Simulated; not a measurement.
# Ca on Pd(100): change of the work function, part 4 of 5

Aim: the work function of Pd(100) at several coverages of Ca (hollow site), and the dipole that each adsorbate carries.

Plane-wave DFT, RPBE, built-in PAW.

So far, work function, upper face (eV): step 2 (the clean slab) 4.92; step 3 (adsorbate added, coverage 0.25 ML) 1.95; step 4 (adsorbate added, coverage 0.5 ML) 2.72; step 6 (the slab at 0.25 ML, atoms frozen) 1.95.

## (7) The substrate of the 0.25 ML cell alone

System of this step: Ca/Pd(100), substrate alone, atoms held. The cell holds 16 atoms: 16 Pd. Its edges and angles: a = 5.501 Å, b = 5.501 Å, c = 26.704 Å, α = 90.0°, β = 90.0°, γ = 90.0°. Vacuum lies along c.

The second part, atoms unmoved.

input.yaml reads:

```yaml
crystal:
  lattice:
    - [5.5012907576, 0.0, 0.0]
    - [0.0, 5.5012907576, 0.0]
    - [0.0, 0.0, 26.704303308]
  atoms:
    - { symbol: Pd, position: [0.25, 0.25, 0.3370243326] }
    - { symbol: Pd, position: [0.0, 0.0, 0.4098590356] }
    - { symbol: Pd, position: [0.25, 0.25, 0.4881970857] }
    - { symbol: Pd, position: [-0.0033777429, -0.0033777429, 0.5645017909] }
    - { symbol: Pd, position: [0.25, 0.75, 0.3370243326] }
    - { symbol: Pd, position: [0.0, 0.5, 0.4098590356] }
    - { symbol: Pd, position: [0.25, 0.75, 0.4872725835] }
    - { symbol: Pd, position: [-0.0033777429, 0.5033777429, 0.5645017909] }
    - { symbol: Pd, position: [0.75, 0.25, 0.3370243326] }
    - { symbol: Pd, position: [0.5, 0.0, 0.4098590356] }
    - { symbol: Pd, position: [0.75, 0.25, 0.4872725835] }
    - { symbol: Pd, position: [0.5033777429, -0.0033777429, 0.5645017909] }
    - { symbol: Pd, position: [0.75, 0.75, 0.3370243326] }
    - { symbol: Pd, position: [0.5, 0.5, 0.4098590356] }
    - { symbol: Pd, position: [0.75, 0.75, 0.4859073653] }
    - { symbol: Pd, position: [0.5033777429, 0.5033777429, 0.5645017909] }
kpoints:
  mp_grid: { grid: [6, 6, 1] }
hamiltonian:
  xc: rpbe
scf:
  occupations: { method: fermi_dirac, width: 0.1 }
  convergence: { dr2_threshold: 1.0e-08 }
efield:
  axis: 3
  dipole_correction: true
  ramp_position: 0.97
  ramp_width: 0.06
output:
  write_potential: true
  write_density: true
  volumetric_format: npy
```

The run is started by

```sh
> dft run input.yaml --threads 4 --pin off --max-ram 12288MiB --backend cpu --events-out ev --progress --plain --runs-dir out
```

Numbers of over 12 decimals in the logs are rounded to 6 here.

Output:

```text
[...]
Crystal: 16 atoms, lattice volume = 808.184 Å³
Basis set: ecut = 420 eV, 15741 PW (Γ)
Bands: 173, of which v1, the nominal top of the filled ones, is band 144 counted from 1 (143 counted from 0)
Symmetry: 8 space group operations
[...]
k-points: 10 of 36
[...]
SCF iter   1: F=—  HF=-111684.846060 eV  |F-HF|=—  |Δ(HF+E_count)|=         —  Δρ=8.21e-3  dr2=2.51e0  ethr=1.77e-3  p=0.000 e·Å  D=8.17e-6 V/Å  ΔV_dip=-0.00 eV  dr2_dipole=1.89e-1  V_vac-E_F(+/−)=4.82/4.82 eV  ⟨swp⟩=7.4  Hψ=7378  notcnv=0  defer=47
[...]
SCF iter  12: F=-111684.745201 eV  HF=-111684.745201 eV  |F-HF|=7.97e-9  |Δ(HF+E_count)|=   4.48e-8  Δρ=5.49e-7  dr2=6.22e-9  ethr=3.47e-12  p=-0.002 e·Å  D=-4.45e-4 V/Å  ΔV_dip=0.01 eV  dr2_dipole=4.13e-11  V_vac-E_F(+/−)=4.92/4.91 eV  ⟨swp⟩=27.3  Hψ=8208  notcnv=0
SCF 1 converged in 12 iterations: F = -111684.745201 eV  dr2 = 6.22e-9
[...]
SCF converged after 12 iterations
Free energy (F): -111684.745201 eV
[...]
Internal energy: -111683.690340 eV  (E = F + TS)
E sigma→0 (E₀):  -111684.217770 eV
Entropy (-TS):   -1.054862 eV (-65.929 meV/atom)
Fermi energy:    2.332267 eV
Dipole field:    D = -0.000440 V/Å  (p = -0.001967 e·Å, saw-weighted, corrected)
Work function:   Φ+ = 4.9192 eV   Φ− = 4.9074 eV
[...]
--- Band table (eV; the first three rows and the last of 10) ---
  k-point 0: bands = [... 140 lower, 2.3401, 2.4216, 2.4216, 2.7061, 2.7823, 2.9758, 3.0868, 3.4116, ... 25 higher]
  k-point 1: bands = [... 140 lower, 2.2400, 2.2655, 2.4548, 2.4920, 2.5510, 2.7543, 2.8412, 2.8946, ... 25 higher]
  k-point 2: bands = [... 140 lower, 2.2032, 2.2291, 2.2814, 2.3002, 2.3022, 2.4443, 2.4627, 2.4640, ... 25 higher]
  k-point 9: bands = [... 140 lower, 1.8336, 1.8519, 1.8519, 1.8674, 2.2693, 2.2803, 2.2803, 2.2899, ... 25 higher]
```

It took 63 s on 4 threads of Arm Neoverse V1, shared host; peak memory 3.2 GiB; 4 min of CPU time.

This step gave:

```
energy at zero smearing   : -111684.2178 eV
work function, upper face : 4.919 eV
dipole along the normal   : -0.001967 e·Å
```

The work function of the upper face is 4.92 eV.

## (8) The adsorbate layer of the 0.25 ML cell alone

System of this step: Ca/Pd(100), adsorbate layer alone, atoms held. The cell holds 1 atom: 1 Ca. Its edges and angles: a = 5.501 Å, b = 5.501 Å, c = 26.704 Å, α = 90.0°, β = 90.0°, γ = 90.0°. Vacuum lies along c.

The third part; a free layer of atoms may carry a moment, so spin is on.

input.yaml, the sections that differ from step 7:

```yaml
crystal:
  lattice:
    - [5.5012907576, 0.0, 0.0]
    - [0.0, 5.5012907576, 0.0]
    - [0.0, 0.0, 26.704303308]
  atoms:
    - { symbol: Ca, position: [0.25, 0.25, 0.6383185622], spin: 1.0 }
magnetization:
  spin_polarized: true
# kpoints, hamiltonian, scf, efield, output: as in step 7
```

Output:

```text
[...]
Crystal: 1 atoms, lattice volume = 808.184 Å³
Basis set: ecut = 420 eV, 15741 PW (Γ)
Bands: 10, of which v1, the nominal top of the filled ones, is band 5 counted from 1 (4 counted from 0)
Symmetry: 8 space group operations
k-points: 10 of 36
[...]
Starting moments: Σ|m| = 1 μB on 1 of 1 site
[...]
SCF iter   1: F=—  HF=-1819.436739 eV  |F-HF|=—  |Δ(HF+E_count)|=         —  Δρ=8.09e-3 (↑8.09e-3 ↓8.04e-3)  dr2=1.64e-2  dr2_m=4.80e-1  M=0.049 μB ∫|m|=0.055 μB  β_m=0.30  ethr=1.58e-4  p=0.000 e·Å  D=4.60e-9 V/Å  ΔV_dip=-0.00 eV  dr2_dipole=1.24e-11  V_vac-E_F(+/−)=2.78/2.78 eV  ⟨swp⟩=2.0  Hψ=2868  notcnv=0
[...]
spin=Collinear: Resta preconditioning applied to the charge; magnetization (m = ρ↑ − ρ↓) channel mixes plain (no charge-response kernel on spin).
SCF iter   2: F=—  HF=-1819.540918 eV  |F-HF|=—  |Δ(HF+E_count)|=   1.04e-1  Δρ=5.78e-3 (↑5.78e-3 ↓5.71e-3)  dr2=1.04e-2  dr2_m=2.44e-1  M=0.035 μB ∫|m|=0.039 μB  β_m=0.30  ethr=1.58e-4  p=0.000 e·Å  D=3.95e-7 V/Å  ΔV_dip=-0.00 eV  dr2_dipole=3.89e-12  V_vac-E_F(+/−)=2.77/2.77 eV  ⟨swp⟩=2.1  Hψ=288  notcnv=0  κ⁻¹=1.0e0(r=1)
[...]
spin=Collinear: LDOS preconditioning applied to the charge; magnetization (m = ρ↑ − ρ↓) channel mixes plain (no charge-response kernel on spin).
SCF iter   3: F=—  HF=-1819.597785 eV  |F-HF|=—  |Δ(HF+E_count)|=   5.69e-2  Δρ=4.08e-3 (↑4.07e-3 ↓4.08e-3)  dr2=2.35e-4  dr2_m=1.23e-1  M=0.028 μB ∫|m|=0.031 μB  β_m=0.30  ethr=1.04e-4  p=-0.000 e·Å  D=-1.83e-7 V/Å  ΔV_dip=0.00 eV  dr2_dipole=1.96e-11  V_vac-E_F(+/−)=2.77/2.77 eV  ⟨swp⟩=2.5  Hψ=303  notcnv=0  κ⁻¹=5.5e-3(r=2)
[...]
SCF iter   7: F=—  HF=-1819.645704 eV  |F-HF|=—  |Δ(HF+E_count)|=   3.26e-3  Δρ=1.05e-3 (↑1.05e-3 ↓1.05e-3)  dr2=1.48e-6  dr2_m=8.22e-3  M=0.008 μB ∫|m|=0.011 μB  β_m=0.32  ethr=6.03e-8  p=0.000 e·Å  D=2.00e-7 V/Å  ΔV_dip=-0.00 eV  dr2_dipole=1.13e-11  V_vac-E_F(+/−)=2.76/2.76 eV  ⟨swp⟩=3.0  Hψ=445  notcnv=0
[...]
spin-set hold released at iteration 7 (site moments contracting): the magnetisation degrees of freedom join the quasi-Newton model from the next iteration; the mixer history was flushed
SCF iter   8: F=—  HF=-1819.647456 eV  |F-HF|=—  |Δ(HF+E_count)|=   1.75e-3  Δρ=7.34e-4 (↑7.34e-4 ↓7.32e-4)  dr2=1.09e-6  dr2_m=3.98e-3  M=0.006 μB ∫|m|=0.008 μB  β_m=0.65  ethr=1.48e-8  p=0.000 e·Å  D=5.00e-7 V/Å  ΔV_dip=-0.00 eV  dr2_dipole=2.57e-12  V_vac-E_F(+/−)=2.76/2.76 eV  ⟨swp⟩=3.0  Hψ=485  notcnv=0
density mixer auto → msr1: a metal under ldos (density of states about μ 1.48 of a free-electron gas's, 30 screened modes)
SCF iter   9: F=—  HF=-1819.649115 eV  |F-HF|=—  |Δ(HF+E_count)|=   1.66e-3  Δρ=1.05e-5 (↑9.74e-6 ↓1.05e-5)  dr2=3.88e-8  dr2_m=7.56e-7  M=0.000 μB ∫|m|=0.004 μB  β_m=0.82  ethr=1.09e-8  p=0.000 e·Å  D=6.76e-7 V/Å  ΔV_dip=-0.00 eV  dr2_dipole=1.17e-12  V_vac-E_F(+/−)=2.76/2.76 eV  ⟨swp⟩=3.8  Hψ=585  notcnv=0
[...]
SCF iter  15: F=-1819.649121 eV  HF=-1819.649121 eV  |F-HF|=1.56e-10  |Δ(HF+E_count)|=   1.07e-9  Δρ=2.56e-8 (↑2.11e-8 ↓2.56e-8)  dr2=5.14e-12  dr2_m=3.28e-12  M=0.000 μB ∫|m|=0.000 μB  ethr=1.04e-12  p=0.000 e·Å  D=8.16e-7 V/Å  ΔV_dip=-0.00 eV  dr2_dipole=6.36e-15  V_vac-E_F(+/−)=2.76/2.76 eV  ⟨swp⟩=3.0  Hψ=432  notcnv=0
SCF 1 converged in 15 iterations: F = -1819.649121 eV  dr2 = 5.14e-12
[...]
the search or the solves at the SCF's close seem to have found levels that the self-consistency loop had missed (the run counts 1). By its estimate they hold 1.97e-6 electrons. The energies and the density leave them out; if the run goes on with those levels, later outputs use occupations computed again with them
WARN: the starting moments were not kept: the SCF closed with an absolute magnetisation of 2.0e-5 μB, where they sum to 1 μB in size (1 site). That is at most 0.1 of that sum. Measured as dr2_m measures the in/out step, that magnetisation stands 1.3e-11 eV from none, at or under the dr2_threshold of 1.0e-8 eV: it is no larger than a step whose dr2_m would equal this threshold. The system may hold no moment; this SCF  [...]
[...]
SCF converged after 15 iterations
Magnetization: 0.0000 μB (5.0000 up, 5.0000 down)
Absolute magnetization: 0.0000 μB (∫|ρ↑−ρ↓|, with the PAW one-centre terms)
[...]
Per-site moments (μB) at R_I (Å): [(-2.1545782121826244e-6, 2.269282)]
Free energy (F): -1819.649121 eV
[...]
Internal energy: -1819.629633 eV  (E = F + TS)
E sigma→0 (E₀):  -1819.639377 eV
Entropy (-TS):   -0.019488 eV (-19.488 meV/atom)
Fermi energy:    -2.244274 eV
Dipole field:    D = 0.000001 V/Å  (p = 0.000004 e·Å, saw-weighted, corrected)
Work function:   Φ+ = 2.7640 eV   Φ− = 2.7640 eV
[...]
--- Band table (eV; the first three rows and the last of 20) ---
[...]
```

The job ended after 9.7 s (4 threads; peak memory 0.92 GiB).

Numbers from this step:

```
energy at zero smearing : -1819.6394 eV
dipole along the normal : 3.88e-6 e·Å
```

At this spacing and smearing the free layer keeps no moment.

## (9) Where the charge went at 0.25 ML

This step: plane-wave DFT, RPBE, built-in PAW; density difference on adsorption.

The densities of the parts are taken from that of the whole and averaged over planes; the first moment of what is left gives the step in the potential.

Numbers from this step:

```
largest charge moved                 : 0.009890 e/Å²
potential step from the moved charge : -2.975 eV
```

The electron density difference oscillates, so the rows of the table below give means over windows of 0.5 Å about each position, cut where the curve ends. Its maxima inside the range that stand out by 2 % of the span (Å: e/Å³): 10.53: 4.6e-4, 11.28: 3.8e-4, 12.61: 0.00262, 13.35: 0.00332, 15.13: 0.00167, 16.02: 0.0184. Its minima: 9.49: -3.1e-4, 10.98: -4.2e-4, 12.02: -4.6e-4, 13.06: -0.00333, 14.69: -0.00545, 15.43: -0.00614, 18.25: -0.00746.

Planar mean, whole system less its parts. Table of electron density difference by z; means over each step:

```
z (Å)  electron density difference (e/Å³)
  6.0                              1.4e-6
  6.5                              3.3e-6
  7.0                              6.9e-6
  7.5                              8.6e-6
  8.0                             -1.8e-5
  8.5                             -8.2e-5
  9.0                              1.2e-4
  9.5                             -2.4e-4
 10.0                              1.4e-6
 10.5                              3.0e-4
 11.0                             -1.1e-4
 11.5                              1.3e-4
 12.0                             -3.4e-4
 12.5                             0.00126
 13.0                            -0.00117
 13.5                             0.00163
 14.0                            -0.00291
 14.5                            -0.00513
 15.0                             -8.0e-4
 15.5                             -9.2e-4
 16.0                              0.0160
 16.5                              0.0108
 17.0                             0.00122
 17.5                             -8.4e-4
 18.0                            -0.00582
 18.5                            -0.00665
 19.0                            -0.00396
 19.5                            -0.00171
 20.0                             -5.9e-4
 20.5                             -1.7e-4
 21.0                             -2.5e-5
 21.5                              1.3e-5
 22.0                              1.6e-5
 22.5                              1.1e-5
 23.0                              6.7e-6
 23.5                              3.6e-6
 24.0                              1.8e-6
```

Planar mean, whole system less its parts. Electrons moved below z against z:

z (Å), electrons moved below z (e/Å²) and a bar from the least value:
```
        6    0.00000 ########
        7    0.00000 ########
        8    0.00001 ########
        9    0.00001 ########
       10   -0.00013 ########
       11   -0.00003 ########
       12   -0.00006 ########
       13   -0.00002 ########
       14    0.00006 ########
       15   -0.00367 
       16    0.00077 ##########
       17    0.00989 ##############################
       18    0.00780 #########################
       19    0.00174 ############
       20    0.00014 ########
       21   -0.00003 ########
       22   -0.00002 ########
       23    0.00000 ########
       24    0.00000 ########
       25    0.00000 ########
```

(Continued in part 5 of 5.)

[Logs are printed without paths, hosts, clocks, repeated set-up lines and the standing remarks that a program may print on its own settings, such as how far it seeks lower states.]

[Hosts, paths, dates, database ids (printed as entryN), source tags and the programs' standing remarks are cut or masked in the printed files.]

[Maps of the electrostatic potential energy from the program leave out the sawtooth potential of an applied field or a dipole correction, so their vacuum need not be flat; planar profiles and work functions include it.]
